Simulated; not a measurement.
# Simulated STM of Fe monolayer on Co(0001), started ferromagnetic

Wanted: filled- and empty-state images of Fe monolayer on Co(0001), started ferromagnetic.

Method: plane-wave DFT, PBE, built-in PAW, in the first sound run; inputs show where later runs differ.

Report form: the programs' logs are mostly left out.

### 1. Starting point

The cell holds 10 atoms: 8 Co and 2 Fe. Its edges and angles: a = 5.020 Å, b = 2.510 Å, c = 25.142 Å, α = 90.0°, β = 90.0°, γ = 60.0°. Vacuum lies along c.

### 2. Relaxing the slab

The structure is relaxed first, because levels and dipoles at a surface follow the positions of the outer atoms.

File input.yaml:

```yaml
crystal:
  lattice:
    - [5.02, 0.0, 0.0]
    - [1.255, 2.1737237635, 0.0]
    - [0.0, 0.0, 25.14244]
  atoms:
    - { symbol: Co, position: [0.0, 0.0, 0.3380737908], spin: 1.7 }
    - { symbol: Co, position: [0.5, 0.0, 0.3380737908], spin: 1.7 }
    - { symbol: Co, position: [0.33333333, 0.66666667, 0.4190368954], spin: 1.7 }
    - { symbol: Co, position: [0.83333333, 0.66666667, 0.4190368954], spin: 1.7 }
    - { symbol: Co, position: [0.0, 0.0, 0.5], spin: 1.7 }
    - { symbol: Co, position: [0.5, 0.0, 0.5], spin: 1.7 }
    - { symbol: Co, position: [0.33333333, 0.66666667, 0.5809631046], spin: 1.7 }
    - { symbol: Co, position: [0.83333333, 0.66666667, 0.5809631046], spin: 1.7 }
    - { symbol: Fe, position: [0.0, 0.0, 0.6619262092], spin: 3.0 }
    - { symbol: Fe, position: [0.5, 0.0, 0.6619262092], spin: 3.0 }
magnetization:
  spin_polarized: true
kpoints:
  mp_grid: { grid: [7, 13, 1] }
hamiltonian:
  xc: pbe
scf:
  occupations: { method: fermi_dirac, width: 0.1 }
  convergence: { dr2_threshold: 1.0e-08 }
efield:
  axis: 3
  dipole_correction: true
  ramp_position: 0.97
  ramp_width: 0.06
relax:
  f_tol: 0.015
  max_steps: 90
  constraints: [{ sites: [0, 1, 2, 3] }]
output:
  write_potential: true
  write_density: true
  volumetric_format: npy
```

Command:

```console
$ dft run input.yaml --threads 4 --pin off --max-ram 12288MiB --backend cpu --events-out ev --progress --plain --runs-dir out
```

The job ended after 8.3 min (4 threads of Arm Neoverse V1, shared host; peak memory 2.3 GiB).

Relaxation path:

| step | energy less that of the first step (eV) | largest force component (eV/Å) |
| --- | --- | --- |
| 1 | 0.0000 | 0.4955 |
| 2 | -0.0170 | 0.3087 |
| 3 | -0.0272 | 0.0132 |

The atoms that moved most (Å):

| atom | dx | dy | dz | length |
| --- | --- | --- | --- | --- |
| Co7 | -0.002 | 0.002 | -0.060 | 0.060 |
| Co8 | -0.002 | 0.002 | -0.060 | 0.060 |
| Co5 | -0.001 | 0.002 | -0.010 | 0.010 |
| Co6 | -0.001 | 0.002 | -0.010 | 0.010 |

This step gave:

```
energy at zero smearing        : -49966.8210 eV
total moment                   : 18.47 μB
work function, upper face      : 4.885 eV
work function, lower face      : 4.988 eV
dipole along the normal        : 0.006172 e·Å
step between the vacuum levels : -0.1024 eV
```

Site moment by atom:

| atom | site moment (μB) |
| --- | --- |
| Co1 | 1.81 |
| Co2 | 1.81 |
| Co3 | 1.73 |
| Co4 | 1.73 |
| Co5 | 1.67 |
| Co6 | 1.67 |
| Co7 | 1.72 |
| Co8 | 1.72 |
| Fe9 | 2.59 |
| Fe10 | 2.59 |

The relaxation took 3 steps and lowered the energy by 0.027 eV; the largest force on the free atoms ends at 0.013 eV/Å.

The work function of the upper face is 4.89 eV.

### 3. Band densities for the images

This step: plane-wave DFT, PBE, built-in PAW; Tersoff-Hamann images.

In the Tersoff-Hamann model the current follows the density of the states between the Fermi level and the bias, at the tip's place. That density is a faint tail, so the mesh is dense, empty bands are added and converged tightly, and narrow windows give the spectrum.

File input.yaml:

```yaml
crystal:
  lattice:
    - [5.02, 0.0, 0.0]
    - [1.255, 2.1737237635, 0.0]
    - [0.0, 0.0, 25.14244]
  atoms:
    - { symbol: Co, position: [0.0, 0.0, 0.3380737908], spin: 1.7 }
    - { symbol: Co, position: [0.5, 0.0, 0.3380737908], spin: 1.7 }
    - { symbol: Co, position: [0.33333333, 0.66666667, 0.4190368954], spin: 1.7 }
    - { symbol: Co, position: [0.83333333, 0.66666667, 0.4190368954], spin: 1.7 }
    - { symbol: Co, position: [-0.0005222922, 0.0009795734, 0.4996175656], spin: 1.7 }
    - { symbol: Co, position: [0.4994777078, 0.0009795734, 0.4996175656], spin: 1.7 }
    - { symbol: Co, position: [0.3328281225, 0.6674904989, 0.5785827537], spin: 1.7 }
    - { symbol: Co, position: [0.8328281225, 0.6674904989, 0.5785827537], spin: 1.7 }
    - { symbol: Fe, position: [-0.0004070271, 0.0008394855, 0.6618137941], spin: 3.0 }
    - { symbol: Fe, position: [0.4995929729, 0.0008394855, 0.6618137941], spin: 3.0 }
magnetization:
  spin_polarized: true
kpoints:
  mp_grid: { grid: [18, 30, 1] }
hamiltonian:
  xc: pbe
scf:
  occupations: { method: fermi_dirac, width: 0.05 }
  convergence: { dr2_threshold: 1.0e-09 }
  n_extra_bands: 22
efield:
  axis: 3
  dipole_correction: true
  ramp_position: 0.97
  ramp_width: 0.06
output:
  band_densities:
    - { e_range: [-0.3, 0] }
    - { e_range: [-1.0, 0] }
    - { e_range: [-2.0, 0] }
    - { e_range: [0, 0.3] }
    - { e_range: [0, 1.0] }
    - { e_range: [0, 2.0] }
    - { e_range: [-2.0, -1.8] }
    - { e_range: [-1.8, -1.6] }
    - { e_range: [-1.6, -1.4] }
    - { e_range: [-1.4, -1.2] }
    - { e_range: [-1.2, -1.0] }
    - { e_range: [-1.0, -0.8] }
    - { e_range: [-0.8, -0.6] }
    - { e_range: [-0.6, -0.4] }
    - { e_range: [-0.4, -0.2] }
    - { e_range: [-0.2, 0.0] }
    - { e_range: [0.0, 0.2] }
    - { e_range: [0.2, 0.4] }
    - { e_range: [0.4, 0.6] }
    - { e_range: [0.6, 0.8] }
    - { e_range: [0.8, 1.0] }
    - { e_range: [1.0, 1.2] }
    - { e_range: [1.2, 1.4] }
    - { e_range: [1.4, 1.6] }
    - { e_range: [1.6, 1.8] }
    - { e_range: [1.8, 2.0] }
  band_residual_tolerance: 0.0001
  dos: { projected: true, e_range: [-5, 4] }
  write_potential: true
  write_density: true
  volumetric_format: npy
```

Run time: 41 min. Hardware: 4 threads; peak memory 9.1 GiB.

This step gave:

```yaml
energy_at_zero_smearing: -49966.8313 eV
total_moment: 18.60 μB
work_function_upper_face: 4.869 eV
work_function_lower_face: 4.985 eV
dipole_along_the_normal: 0.007014 e·Å
decay_constant_at_minus_0p3_v: 1.137 Å⁻¹
decay_constant_at_minus_1_v: 1.185 Å⁻¹
decay_constant_at_minus_2_v: 1.227 Å⁻¹
decay_constant_at_plus_0p3_v: 1.092 Å⁻¹
decay_constant_at_plus_1_v: 1.104 Å⁻¹
decay_constant_at_plus_2_v: 1.070 Å⁻¹
step_between_the_vacuum_levels: -0.1163 eV
```

Tip height over the top atom over a1 and a2. Constant current at the density 1.665e-04 e/Å^3, sample bias -1 V.

Ten even steps from '_' (3.492 Å) to '@' (3.504 Å):
```
____--++%%@@##++..____--++%%@@##++..
____--++%%@@%%++--____--++%%@@%%++--
::..--++%%@@@@**==::..--++%%@@@@**==
==::--++%%@@@@%%++==::--++%%@@@@%%++
++==++++%%@@@@@@##++==++++%%@@@@@@##
**++++**%%@@@@@@%%**++++**%%@@@@@@%%
##****##%%@@@@@@@@##****##%%@@@@@@@@
%%%%##%%%%@@@@@@@@%%%%##%%%%@@@@@@@@
@@@@%%@@@@@@@@@@@@@@@@%%@@@@@@@@@@@@
%%@@@@@@@@%%%%%%%%%%@@@@@@@@%%%%%%%%
##@@@@@@@@%%##**####@@@@@@@@%%##**##
**%%@@@@@@%%**++++**%%@@@@@@%%**++++
++**%%@@@@%%++++==++**%%@@@@%%++++==
==++##@@@@##++----==++##@@@@##++----
::==**%%@@%%++--..::==**%%@@%%++--..
__::++%%@@%%++::____::++%%@@%%++::__
__..++##@@%%++--____..++##@@%%++--__
____--**%%%%**==______--**%%%%**==__
```
Columns: a1 from 0 to 0.944; rows upwards: a2 from 0 to 0.944.

Density over a1 and a2. Constant height 3.5 Å over the top atom, sample bias +2 V, tip polarisation 0.4 along the up spin.

Ten even steps from '0' (4.94 × 1e-4 e/Å³) to '9' (5.05 × 1e-4 e/Å³):
```
997421358997421358
997421247997421247
887520136887520136
676420024676420024
565420013565420013
344320002344320002
233320001233320001
122211001122211001
111111111111111111
110011222110011222
210002333210002333
320002344320002344
531002456531002456
642002467642002467
863102478863102478
974212479974212479
985312479985312479
996311369996311369
```
Columns: a1 from 0 to 0.944; rows upwards: a2 from 0 to 0.944.

Table of local density of states 4 A over the top atom by energy, zero at the Fermi level; values in e/(Å³ eV):

| energy (eV) | mean over the cell | over the first top atom | over the second top atom | over Fe (atom 9) | over Co (atom 7) |
| --- | --- | --- | --- | --- | --- |
| -1.90 | 1.3e-5 | 1.3e-5 | 1.3e-5 | 1.3e-5 | 1.3e-5 |
| -1.70 | 2.4e-5 | 2.4e-5 | 2.4e-5 | 2.4e-5 | 2.4e-5 |
| -1.50 | 1.5e-5 | 1.5e-5 | 1.5e-5 | 1.5e-5 | 1.5e-5 |
| -1.30 | 2.0e-5 | 2.0e-5 | 2.0e-5 | 2.0e-5 | 2.0e-5 |
| -1.10 | 2.0e-5 | 2.0e-5 | 2.0e-5 | 2.0e-5 | 2.0e-5 |
| -0.90 | 2.1e-5 | 2.1e-5 | 2.1e-5 | 2.1e-5 | 2.1e-5 |
| -0.70 | 2.5e-5 | 2.5e-5 | 2.5e-5 | 2.5e-5 | 2.5e-5 |
| -0.50 | 2.9e-5 | 2.8e-5 | 2.8e-5 | 2.8e-5 | 2.9e-5 |
| -0.30 | 4.1e-5 | 4.0e-5 | 4.0e-5 | 4.0e-5 | 4.2e-5 |
| -0.10 | 1.4e-4 | 1.4e-4 | 1.4e-4 | 1.4e-4 | 1.4e-4 |
| 0.10 | 1.7e-4 | 1.7e-4 | 1.7e-4 | 1.7e-4 | 1.7e-4 |
| 0.30 | 8.2e-5 | 8.2e-5 | 8.2e-5 | 8.2e-5 | 8.2e-5 |
| 0.50 | 5.7e-5 | 5.7e-5 | 5.7e-5 | 5.7e-5 | 5.7e-5 |
| 0.70 | 6.3e-5 | 6.3e-5 | 6.3e-5 | 6.3e-5 | 6.3e-5 |
| 0.90 | 6.2e-5 | 6.2e-5 | 6.2e-5 | 6.2e-5 | 6.1e-5 |
| 1.10 | 6.6e-5 | 6.7e-5 | 6.7e-5 | 6.7e-5 | 6.6e-5 |
| 1.30 | 6.3e-5 | 6.5e-5 | 6.5e-5 | 6.5e-5 | 6.3e-5 |
| 1.50 | 7.4e-5 | 7.6e-5 | 7.6e-5 | 7.6e-5 | 7.3e-5 |
| 1.70 | 7.9e-5 | 8.1e-5 | 8.1e-5 | 8.1e-5 | 7.8e-5 |
| 1.90 | 1.2e-4 | 1.2e-4 | 1.2e-4 | 1.2e-4 | 1.1e-4 |

Table of spin polarisation of the vacuum states at 4 A by energy, zero at the Fermi level:

| energy (eV) | mean over the cell | over the first top atom | over the second top atom | over Fe (atom 9) | over Co (atom 7) |
| --- | --- | --- | --- | --- | --- |
| -1.90 | 0.703 | 0.712 | 0.712 | 0.712 | 0.702 |
| -1.70 | 0.626 | 0.637 | 0.637 | 0.637 | 0.620 |
| -1.50 | 0.635 | 0.643 | 0.643 | 0.643 | 0.630 |
| -1.30 | 0.394 | 0.413 | 0.413 | 0.413 | 0.386 |
| -1.10 | -0.0585 | -0.0221 | -0.0221 | -0.0221 | -0.0753 |
| -0.90 | -0.164 | -0.123 | -0.123 | -0.123 | -0.183 |
| -0.70 | -0.230 | -0.198 | -0.198 | -0.198 | -0.241 |
| -0.50 | -0.0852 | -0.0494 | -0.0494 | -0.0494 | -0.100 |
| -0.30 | -0.199 | -0.171 | -0.171 | -0.171 | -0.219 |
| -0.10 | -0.732 | -0.729 | -0.729 | -0.729 | -0.734 |
| 0.10 | -0.685 | -0.682 | -0.682 | -0.682 | -0.687 |
| 0.30 | -0.350 | -0.344 | -0.344 | -0.344 | -0.354 |
| 0.50 | 0.356 | 0.367 | 0.367 | 0.367 | 0.350 |
| 0.70 | 0.234 | 0.240 | 0.240 | 0.240 | 0.231 |
| 0.90 | 0.371 | 0.363 | 0.363 | 0.363 | 0.377 |
| 1.10 | 0.466 | 0.453 | 0.453 | 0.453 | 0.479 |
| 1.30 | 0.530 | 0.508 | 0.508 | 0.508 | 0.541 |
| 1.50 | 0.571 | 0.543 | 0.543 | 0.543 | 0.588 |
| 1.70 | 0.524 | 0.491 | 0.491 | 0.491 | 0.535 |
| 1.90 | 0.337 | 0.333 | 0.333 | 0.333 | 0.337 |

States from 0 to 0.3 eV. Table of planar mean of the window's density by height over the top atom:

| height over the top atom (Å) | planar mean of the window's density (e/Å³) |
| --- | --- |
| 1.50 | 0.00633 |
| 1.75 | 0.00422 |
| 2.00 | 0.00270 |
| 2.25 | 0.00168 |
| 2.50 | 0.00103 |
| 2.75 | 6.3e-4 |
| 3.00 | 3.8e-4 |
| 3.25 | 2.2e-4 |
| 3.50 | 1.3e-4 |
| 3.75 | 7.7e-5 |
| 4.00 | 4.5e-5 |
| 4.25 | 2.6e-5 |
| 4.50 | 1.5e-5 |
| 4.75 | 8.4e-6 |
| 5.00 | 4.8e-6 |
| 5.25 | 2.7e-6 |
| 5.50 | 1.5e-6 |
| 5.75 | 8.6e-7 |
| 6.00 | 4.8e-7 |
| 6.25 | 2.7e-7 |
| 6.50 | 1.5e-7 |
| 6.75 | 8.5e-8 |
| 7.00 | 4.7e-8 |

Projected DOS per atom over height of the atomic layer and energy from the Fermi level. Layers: Co2 Co2 Co2 Co2 Fe2 from below.

Ten even steps from '0' (0.11 states/eV) to '9' (3.14 states/eV), each cell a mean:
```
00000
00000
00000
00001
00001
00026
23334
45432
43222
32223
33336
78996
98777
75445
65556
87666
65654
34442
44443
23331
23231
02220
```
Columns: height of the atomic layer (Å) from 8.5 to 16.6; rows upwards: energy from the Fermi level (eV) from -4.97 to 3.92.

Spin density in the ca plane at fractional y = 0.000, with atoms of Co and Fe within 0.2 Å of it.

Ten even steps from '0' (0.0 e/Å³) to '9' (5.2 e/Å³), each cell a mean:
```
01530000000004400000000146200000000000000000
00000000000000000000000000000000000000000000
00000000000000000000000000000000000000000000
00000000000000000000000000000000000000000000
00000000000000000000000000000000000000000000
01530000000004400000000146200000000000000000
02971000000018810000000179300000000000000000
00110000000001100000000022100000000000000000
00000000000000000000000000000000000000000000
00000000000000000000000000000000000000000000
00000000000000000000000000000000000000000000
00110000000001100000000022100000000000000000
02971000000018810000000179300000000000000000
```
Columns run along c (16.0 Å, from fractional 0.30 to 0.94 of the cell), rows up along a (5.0 Å). Atoms in or near the plane, at fractional coordinates: Co at (0.34, 0.00), Co at (0.34, 0.50), Co at (0.50, 0.00), Co at (0.50, 0.50), Fe at (0.66, 0.00), Fe at (0.66, 0.50).

Band density in the ca plane at fractional y = 0.000, with atoms of Co and Fe within 0.2 Å of it.

Values in units of 1e-1 Å⁻³, 7 rows by 16 columns, each cell a mean:
```
0.8 0.9 0.1 0.1 0.5 0.9 0.1 0.1 0.6 2.1 0.1 0.0 0.0 0.0 0.0 0.0
0.1 0.1 0.1 0.2 0.1 0.1 0.1 0.1 0.1 0.3 0.1 0.0 0.0 0.0 0.0 0.0
0.4 0.4 0.1 0.1 0.3 0.4 0.1 0.1 0.4 1.3 0.1 0.0 0.0 0.0 0.0 0.0
1.7 2.0 0.0 0.0 1.1 2.1 0.0 0.0 1.1 3.7 0.1 0.0 0.0 0.0 0.0 0.0
0.2 0.2 0.1 0.1 0.1 0.2 0.1 0.1 0.2 0.7 0.1 0.0 0.0 0.0 0.0 0.0
0.1 0.1 0.1 0.1 0.1 0.1 0.1 0.1 0.2 0.4 0.1 0.0 0.0 0.0 0.0 0.0
1.4 1.6 0.0 0.0 0.9 1.7 0.0 0.0 0.9 3.1 0.1 0.0 0.0 0.0 0.0 0.0
```
Columns run along c (16.0 Å, from fractional 0.30 to 0.94 of the cell), rows up along a (5.0 Å). Atoms in or near the plane, at fractional coordinates: Co at (0.34, 0.00), Co at (0.34, 0.50), Co at (0.50, 0.00), Co at (0.50, 0.50), Fe at (0.66, 0.00), Fe at (0.66, 0.50).

Band density in the ca plane at fractional y = 0.000, with atoms of Co and Fe within 0.2 Å of it.

Values in Å⁻³, 7 rows by 16 columns, each cell a mean:
```
0.5 0.6 0.0 0.0 0.5 0.8 0.0 0.0 0.3 0.8 0.0 0.0 0.0 0.0 0.0 0.0
0.1 0.0 0.1 0.1 0.0 0.0 0.1 0.1 0.0 0.1 0.0 0.0 0.0 0.0 0.0 0.0
0.3 0.3 0.0 0.1 0.2 0.4 0.0 0.1 0.2 0.4 0.0 0.0 0.0 0.0 0.0 0.0
1.1 1.3 0.0 0.0 1.0 1.9 0.0 0.0 0.5 1.5 0.0 0.0 0.0 0.0 0.0 0.0
0.1 0.1 0.1 0.1 0.1 0.2 0.1 0.1 0.1 0.2 0.0 0.0 0.0 0.0 0.0 0.0
0.1 0.1 0.1 0.1 0.1 0.1 0.1 0.1 0.1 0.1 0.0 0.0 0.0 0.0 0.0 0.0
0.9 1.1 0.0 0.0 0.8 1.6 0.0 0.0 0.4 1.3 0.0 0.0 0.0 0.0 0.0 0.0
```
Columns run along c (16.0 Å, from fractional 0.30 to 0.94 of the cell), rows up along a (5.0 Å). Atoms in or near the plane, at fractional coordinates: Co at (0.34, 0.00), Co at (0.34, 0.50), Co at (0.50, 0.00), Co at (0.50, 0.50), Fe at (0.66, 0.00), Fe at (0.66, 0.50).

By hand: a state at energy E under a flat barrier decays with κ = 0.512 √(barrier in eV) Å⁻¹. For the window at +0.3 V the mean barrier is 4.87 − (+0.15) = 4.72 eV, so κ = 1.11 Å⁻¹ for states at the zone centre; the fit gives 1.09 Å⁻¹. It is smaller, as where the barrier has not reached its full height so near the surface.

Over the biases and setpoints the corrugation runs from 7.4e-4 to 0.012 Å.

### 4. A changed input

A run with a changed input: it repeats the earlier run that gave the images with kpoints.mp_grid.grid from [18, 30, 1] to [4, 7, 1]; its output block differs too.

input.yaml, the sections that differ from step 3:

```yaml
kpoints:
  mp_grid: { grid: [4, 7, 1] }
output:
  band_densities: [{ e_range: [-1.0, 0] }, { e_range: [0, 1.0] }]
  write_potential: true
  write_density: true
  volumetric_format: npy
# crystal, magnetization, hamiltonian, scf, efield: as in step 3
```

Wall time 91 s (4 threads); peak memory 1.5 GiB.

| quantity | this run | earlier run | difference |
| --- | --- | --- | --- |
| work function, upper face (eV) | 4.887 | 4.869 | 0.018 |
| work function, lower face (eV) | 4.929 | 4.985 | -0.056 |
| dipole along the normal (e·Å) | 0.002543 | 0.007014 | -0.0045 |
| total moment (μB) | 18.45 | 18.60 | -0.15 |
| decay constant at -1 V (Å⁻¹) | 1.171 | 1.185 | -0.013 |
| corrugation at -1 V, setpoint from 3.5 Å (Å) | 0.01019 | 0.01203 | -0.0018 |
| corrugation at -1 V, setpoint from 3.5 Å, polarised tip (Å) | 0.002800 | 0.002787 | 1.2e-5 |
| decay constant at +1 V (Å⁻¹) | 1.117 | 1.104 | 0.012 |
| corrugation at +1 V, setpoint from 3.5 Å (Å) | 0.001560 | 7.39e-4 | 8.2e-4 |

What moves beyond 0.01 in its unit (for the dipole 0.5 % and 5e-5 e·Å, for corrugations under 0.1 Å a tenth of their size): dipole along the normal (-0.00447 e·Å), total moment (-0.152 μB), work function, lower face (-0.0559 eV), work function, upper face (+0.0182 eV) and decay constant at -1 V (-0.0134 Å⁻¹), among others.

The change shows in the results, which are not taken further.

### 5. Varying the input

Another changed input: it repeats the earlier run that gave the images with kpoints.mp_grid.grid from [18, 30, 1] to [22, 38, 1] and kpoints.mp_grid.shift to [0.5, 0.5, 0.0]; its output block differs too.

Changes to input.yaml since step 4:

```diff
@@ -19,3 +19,3 @@
 kpoints:
-  mp_grid: { grid: [4, 7, 1] }
+  mp_grid: { grid: [22, 38, 1], shift: [0.5, 0.5, 0.0] }
 hamiltonian:
```

Run time: 61 min. Hardware: 4 threads; peak memory 11 GiB.

Numbers from this step:

| Item | Value |
| --- | --- |
| energy at zero smearing | -49966.8329 eV |
| total moment | 18.59 μB |
| work function, lower face | 4.986 eV |
| dipole along the normal | 0.007021 e·Å |
| step between the vacuum levels | -0.1164 eV |

Tip height over the top atom over a1 and a2. Constant current at the density 1.670e-04 e/Å^3, sample bias -1 V.

Ten even steps from '0' (3.492 Å) to '9' (3.504 Å):
```
003589751003589751
003589853003589853
213589964213589964
323589985323589985
545589997545589997
655689998655689998
866789999866789999
887889999887889999
998899999998899999
899998888899998888
899998767899998767
689998655689998655
568997554568997554
357997532357997532
246897531246897531
025898520025898520
015798530015798530
003688630003688630
```
Columns: a1 from 0 to 0.944; rows upwards: a2 from 0 to 0.944.

The tip height over the top atom is 3.50 Å all over the map of a1 and a2.

The tip height over the top atom is 3.5 Å all over the map of a1 and a2.

The tip height over the top atom is 3.50 Å all over the map of a1 and a2.

| quantity | this run | earlier run | difference |
| --- | --- | --- | --- |
| work function, upper face (eV) | 4.869 | 4.869 | 1.3e-4 |
| work function, lower face (eV) | 4.986 | 4.985 | 2.5e-4 |
| dipole along the normal (e·Å) | 0.007021 | 0.007014 | 7.5e-6 |
| total moment (μB) | 18.59 | 18.60 | -0.0066 |
| decay constant at -1 V (Å⁻¹) | 1.185 | 1.185 | 5.3e-4 |
| corrugation at -1 V, setpoint from 3.5 Å (Å) | 0.01221 | 0.01203 | 1.7e-4 |
| corrugation at -1 V, setpoint from 3.5 Å, polarised tip (Å) | 0.002808 | 0.002787 | 2.1e-5 |
| decay constant at +1 V (Å⁻¹) | 1.104 | 1.104 | -3.6e-4 |
| corrugation at +1 V, setpoint from 3.5 Å (Å) | 7.43e-4 | 7.39e-4 | 4.3e-6 |

Nothing in the table moves by 0.01 in its unit (for the dipole 0.5 % and 5e-5 e·Å). The run took 32 SCF cycles against 29.

### 6. Results

| Item | Value |
| --- | --- |
| work function | 4.87 eV |
| filled states, sample bias -0.3 V, setpoint the mean density at 3.5 Å | corrugation 0.011 Å, highest over Co |
| filled states, sample bias -1 V, setpoint the mean density at 3.5 Å | corrugation 0.012 Å, highest over Co |
| filled states, sample bias -2 V, setpoint the mean density at 3.5 Å | corrugation 0.0077 Å, too flat to name a site |
| empty states, sample bias +0.3 V, setpoint the mean density at 3.5 Å | corrugation 0.0045 Å, too flat to name a site |
| empty states, sample bias +1 V, setpoint the mean density at 3.5 Å | corrugation 7.4e-4 Å, too flat to name a site |
| empty states, sample bias +2 V, setpoint the mean density at 3.5 Å | corrugation 0.012 Å, highest over Fe |

What this shows: The images are almost flat: the corrugation stays under 0.02 Å. Between 3 and 5 Å the density falls as exp(−2κz) with κ from 1.07 to 1.23 Å⁻¹, so the current drops by a factor of 8.5 to 12 per ångström. The Tersoff-Hamann model takes an s-wave tip and leaves out forces between tip and sample. The in-plane cell was held at the value typed in, not relaxed. The magnetic order is the one reached from the typed start; other orders were not compared.

[Logs are printed without paths, hosts, clocks, repeated set-up lines and the standing remarks that a program may print on its own settings, such as how far it seeks lower states.]

[Hosts, paths, dates, database ids (printed as entryN), source tags and the programs' standing remarks are cut or masked in the printed files.]
